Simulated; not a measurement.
# From PBE to G0W0: P (honeycomb bilayer), part 2 of 2

Wanted: the fundamental gap of P (honeycomb bilayer) with a many-body correction, and what it costs.

PBE, then G0W0 on it, plane waves, PAW. Known limits of the many-body steps: not at the basis limit; coarse mesh for a sheet.

So far. Step 3 (The PBE band structure): The gap is indirect, with the least direct gap 0.28 eV higher.

## Step 4: One-shot GW

G0W0 replaces the xc potential by the self-energy, built once from these orbitals. Only a window of levels is corrected, while the sums run over the empty bands that the input names. This step takes PAW set soft_1 files.

This step: G0W0 on PBE, plane waves, PAW; PAW set soft_1.

Input file input.yaml:

```yaml
crystal:
  lattice:
    - [3.2508893006, 0.0, 0.0]
    - [-1.6254446503, 2.8153527192, 0.0]
    - [0.0, 0.0, 36.0]
  atoms:
    - { symbol: P, position: [0.3333333333, 0.6666666667, 0.4456512842] }
    - { symbol: P, position: [0.6666666667, 0.3333333333, 0.4110341865] }
    - { symbol: P, position: [0.6666666667, 0.3333333333, 0.5889658135] }
    - { symbol: P, position: [0.3333333333, 0.6666666667, 0.5543487158] }
  periodic: [true, true, false]
kpoints:
  mp_grid: { grid: [6, 6, 1] }
hamiltonian:
  xc: pbe
  pseudopotentials: { kind: paw, paw: { folder: soft_1 } }
scf:
  occupations: { method: fixed }
  convergence: { dr2_threshold: 1.0e-10 }
gw:
  n_empty_bands: 535
  ecut_chi: 80.0
  qp_bands: [v2, c2]
  qp_kpoints: band_edges
  screening: { model: contour_deformation }
```

The run is started by

```
$ dft run input.yaml --threads 3 --pin off --max-ram 92160MiB --backend cuda --events-out ev --progress --plain --runs-dir out --devices 1 --max-vram 13GiB
```

Numbers of over 12 decimals in the logs are rounded to 6 here.

The program printed:

```text
GPUs: using 1 of 1 available (devices: 1).
[...]
GPU FFT provider: cuFFT
GPU libraries: cuBLAS 13.8.2, cuFFT 12.4.0, cuSOLVER 12.3.4
Crystal: 4 atoms, lattice volume = 329.486 Å³
Basis set: ecut = 420 eV, 6541 PW (Γ)
Bands: 14, of which v1, the nominal top of the filled ones, is band 10 counted from 1 (9 counted from 0)
Symmetry: 12 space group operations
[...]
k-points: 7 of 36 (time reversal used)
[...]
GPU buffer pool allocated for 139968 grid points (all kernels)
[...]
SCF iter   1: F=—  HF=-3022.768084 eV  |F-HF|=—  |Δ(HF+E_count)|=         —  Δρ=1.88e-2  dr2=8.97e-1  ethr=3.10e-3  ⟨swp⟩=8.3  Hψ=785  notcnv=0  defer=12
[...]
SCF iter  12: F=-3022.551224 eV  HF=-3022.551224 eV  |F-HF|=1.27e-11  |Δ(HF+E_count)|=  4.59e-10  Δρ=1.09e-7  dr2=4.42e-11  ethr=1.00e-12  ⟨swp⟩=12.9  Hψ=842  notcnv=0
SCF 1 converged in 12 iterations: F = -3022.551224 eV  dr2 = 4.42e-11
[...]
NSCF: frozen V_eff on 7 k-points
the band table was solved once the SCF had ended and its energy, with any forces and stress, was formed, with the checks that follow a solve (965 applications of the Hamiltonian). They found nothing against the state; the energy, forces and stress were not computed again (output.eigenvalues in the input reference)
[...]
WARN: eigensolver did not converge (k=0): 2 band(s) unlocked after 6 eigensolves, warm-restarted (20 sweeps on the last) at ethr=1.01e-11 eV (storage-precision floor; scheduled 1.00e-12 eV) (lowest unlocked band 548, counted from 0; max residual 9.86e-4 eV among the unlocked bands, 9.86e-4 eV over every band; other slots of this pass that fall short are told together in one closing line; warning suppressed until the next SCF loop or pass starts)
G₀W₀ screening: q 1/7
[... further progress lines ...]
SCF converged after 12 iterations
Free energy (F): -3022.551224 eV
[...]
Internal energy: -3022.551224 eV  (E = F + TS)
E sigma→0 (E₀):  -3022.551224 eV
Fermi energy:    -5.872019 eV
[...]
--- Band table (eV; the first three rows and the last of 7) ---
  k-point 0: bands = [... 6 lower, -6.1939, -6.1836, -6.1836, -6.1604, -2.1778, -2.1778, -2.1725, -2.1477]
  k-point 1: bands = [... 6 lower, -7.0064, -6.9948, -6.8178, -5.9559, -3.2027, -3.1178, -1.2137, -1.1598]
  k-point 2: bands = [... 6 lower, -8.0279, -8.0153, -6.6850, -6.2143, -4.3546, -4.0618, -2.2800, -1.8146]
  k-point 6: bands = [... 6 lower, -8.1702, -7.9466, -7.8753, -7.6838, -4.2167, -3.9112, -1.0287, -0.9482]
--- G₀W₀: contour deformation, 6 samples at zero and on the imaginary axis and 1 off it, 36 q-points, 535 empty bands' worth ---
  eigenvalues of the whole cell's RPA ε∞ on this k-mesh (on a slab, of 1 + 4πα/V) = 1.2018, 4.1380, 4.1380; static W/v taken at q = 0 is 0.419787
  band pass: the eigensolver left bands unlocked in 1 slot; of largest residual, k=0: 1 band unlocked, the lowest band 549 (counted from 1), max residual 3.19e-4 eV over all its bands; `*` marks the rows of those k-points, and any row can be off: every row's sums read bands of every k-point
  gw.qp_kpoints: band_edges: 6 of 7 stored k-points solved, in 1 pass; an edge of the gap read off the rows below is read off those points alone
    valence top: of the k-points left out ik 5 came nearest to being solved in a further pass, in band 10 (counted from 1, as in the quasiparticle table): it holds the edge there only if its correction is more favourable than any solved in that band by at least 0.926 eV; those differ by 0.109 eV
    conduction bottom: of the k-points left out ik 5 came nearest to being solved in a further pass, in band 11 (counted from 1, as in the quasiparticle table): it holds the edge there only if its correction is more favourable than any solved in that band by at least 0.971 eV; those differ by 0.237 eV
    ik  band        ε_KS         Σx   Σc(E_QP)       V_xc       Z   E_QP_lin       E_QP  E_QP is
     0     9     -6.1836   -16.7599     1.1998   -15.1590  0.7454    -6.5874    -6.5847  root *
     0    10     -6.1604   -14.4327     1.5998   -12.1943  0.7280    -6.8098    -6.7990  root *
     0    11     -2.1778    -8.7859    -4.4346   -13.8800  0.7220    -1.5095    -1.5183  root *
     0    12     -2.1778    -8.7859    -4.4346   -13.8800  0.7220    -1.5095    -1.5183  root *
     1     9     -6.8178   -14.0921     1.8560   -11.5429  0.7151    -7.5285    -7.5110  root
     1    10     -5.9559   -14.7100     1.4729   -12.6278  0.7308    -6.5736    -6.5651  root
     1    11     -3.2027    -8.7685    -4.0145   -13.3720  0.7409    -2.6061    -2.6137  root
     1    12     -3.1178    -8.7188    -4.0699   -13.3910  0.7393    -2.5080    -2.5156  root
     2     9     -6.6850   -15.3829     1.7428   -13.0353  0.7186    -7.3028    -7.2898  root
     2    10     -6.2143   -15.6846     1.4283   -13.7236  0.7270    -6.7534    -6.7470  root
     2    11     -4.3546    -7.9999    -3.5688   -12.0289  0.7566    -3.8907    -3.8944  root
     2    12     -4.0618    -8.2313    -3.6794   -12.4100  0.7525    -3.5576    -3.5625  root
     3     9     -7.7315   -15.2090     1.9878   -12.6414  0.7060    -8.3267    -8.3114  root
     3    10     -7.4055   -15.3501     1.7893   -13.0145  0.7117    -7.9597    -7.9517  root
     3    11     -4.1824    -7.9267    -3.8134   -12.2478  0.7567    -3.6697    -3.6746  root
     3    12     -4.0689    -7.9258    -3.8720   -12.3226  0.7555    -3.5385    -3.5440  root
     4     9     -6.5156   -14.8633     1.6973   -12.5280  0.7221    -7.1667    -7.1536  root
     4    10     -5.8720   -15.4792     1.4136   -13.5041  0.7306    -6.4401    -6.4335  root
     4    11     -2.7981    -8.1498    -3.8219   -12.4472  0.7463    -2.3170    -2.3225  root
     4    12     -2.4217    -8.2804    -4.0157   -12.8277  0.7400    -1.8789    -1.8901  root
     6     9     -7.8753   -16.2722     2.2252   -13.4900  0.6941    -8.4399    -8.4324  root
     6    10     -7.6838   -16.3039     2.0786   -13.6953  0.7067    -8.2254    -8.2138  root
     6    11     -4.2167    -7.0878    -3.4701   -10.9801  0.7528    -3.7914    -3.7945  root
     6    12     -3.9112    -7.3532    -3.6000   -11.4238  0.7474    -3.4362    -3.4407  root
```

Run time: 24 s. Hardware: 1 × NVIDIA H100 80GB HBM3 (shared by 6 runs) with 3 threads of AMD EPYC 7R13 (Zen 3), shared host; peak memory 1.8 GiB; 26 s of CPU time.

This step gave:

- bands summed: 545
- plane waves in the screening matrix: 563
- q-points in the mesh: 36
- G0W0 gap on the mesh: 2.539 eV
- k of the valence top: 0.1667, 0.1667, 0
- k of the conduction bottom: 0, 0.3333, 0
- starting gap on the mesh: 1.517 eV
- Z at the valence top: 0.7306
- Z at the conduction bottom: 0.7566
- least direct G0W0 gap on the computed points: 2.853 eV

The gap on the mesh goes from 1.52 eV to 2.54 eV, a correction of +1.02 eV. Between the two edge states, bare exchange in place of the xc potential would open the gap by 6.00 eV, and correlation takes back 4.98 eV. The start differs from the 1.49 eV found before because this mesh misses an edge.

Limits: finite bands, cutoff and mesh; coarse mesh for a sheet. v1 is the top filled band, c1 the lowest empty one. The levels before and after the correction (eV, zero at the valence-band top of each column):

|  | conduction bottom | valence top |
| --- | --- | --- |
| Kohn-Sham | 1.52 | 0.00 |
| G0W0 | 2.54 | 0.00 |

|  | level | occupation | energy (eV) |
| --- | --- | --- | --- |
| Kohn-Sham | (0 0.333 0) v2 | 2 | -0.813 |
| Kohn-Sham | (0 0.333 0) v1 | 2 | -0.342 |
| Kohn-Sham | (0 0.333 0) c1 | 0 | 1.517 |
| Kohn-Sham | (0 0.333 0) c2 | 0 | 1.810 |
| Kohn-Sham | (0.167 0.167 0) v2 | 2 | -0.644 |
| Kohn-Sham | (0.167 0.167 0) v1 | 2 | 0.000 |
| Kohn-Sham | (0.167 0.167 0) c1 | 0 | 3.074 |
| Kohn-Sham | (0.167 0.167 0) c2 | 0 | 3.450 |
| G0W0 | (0 0.333 0) v2 | 2 | -0.856 |
| G0W0 | (0 0.333 0) v1 | 2 | -0.314 |
| G0W0 | (0 0.333 0) c1 | 0 | 2.539 |
| G0W0 | (0 0.333 0) c2 | 0 | 2.871 |
| G0W0 | (0.167 0.167 0) v2 | 2 | -0.720 |
| G0W0 | (0.167 0.167 0) v1 | 2 | 0.000 |
| G0W0 | (0.167 0.167 0) c1 | 0 | 4.111 |
| G0W0 | (0.167 0.167 0) c2 | 0 | 4.543 |

The parts of the quasiparticle energy at the two band edges (eV; QP = start + Σx + Σc − Vxc):

| run | edge | start | Σx | Σc | Vxc | Z | QP |
| --- | --- | --- | --- | --- | --- | --- | --- |
| G0W0 | valence top | -5.87 | -15.48 | 1.41 | -13.50 | 0.73 | -6.43 |
| G0W0 | conduction bottom | -4.35 | -8.00 | -3.57 | -12.03 | 0.76 | -3.89 |

The mesh misses an edge: the PBE gap is 1.52 eV on it and 1.49 eV over path and its own mesh together. Taking the shift of +1.02 eV as rigid gives 2.51 eV for the zone.

## Step 5: Summary of results

| Item | Value |
| --- | --- |
| PBE gap | 1.49 eV, indirect |
| G0W0 gap on the mesh | 2.54 eV, from k = (0.167, 0.167, 0.000) to k = (0.000, 0.333, 0.000) |
| G0W0 gap over the zone (rigid shift) | 2.51 eV |
| GW settings | 6×6×1 mesh, 535 empty bands, screening to 80 eV, PAW set soft_1 files |
| known limits | not at the basis limit; coarse mesh for a sheet |

**Reading.** The correction moves the gap on the mesh from 1.52 eV to 2.54 eV (+1.02 eV): the valence edge shifts by −0.56 eV and the conduction edge by +0.46 eV on the run's own scale; in a sheet such absolute shifts are far from their band limit. Z is 0.73 and 0.76 at the edges, as usual for well-defined quasiparticles. The GW step took 24 s, about 2.5 times the 9.4 s of the PBE step. The run is at finite bands, cutoff and mesh; with a second rung (228 bands and 44 eV gave 2.44 eV, 545 bands and 80 eV 2.54 eV), a line in one over the bands estimates the limit at 2.61 eV on this mesh. The mesh in the plane is coarse for a sheet; gap and any exciton binding can still move on denser ones.

[Paths, hosts, dates, memory and timing lines, banners, echoed tables and standing remarks are left out of the program output.]

[Logs are printed without paths, hosts, clocks, repeated set-up lines and the standing remarks that a program may print on its own settings, such as how far it seeks lower states.]

[Runs of the session that timed out or met a known fault of the program may be left out.]

[Cells called generated may have been cut or substituted from an entry of the Crystallography Open Database or the Materials Project.]

[Hosts, paths, dates, database ids (printed as entryN), source tags and the programs' standing remarks are cut or masked in the printed files.]
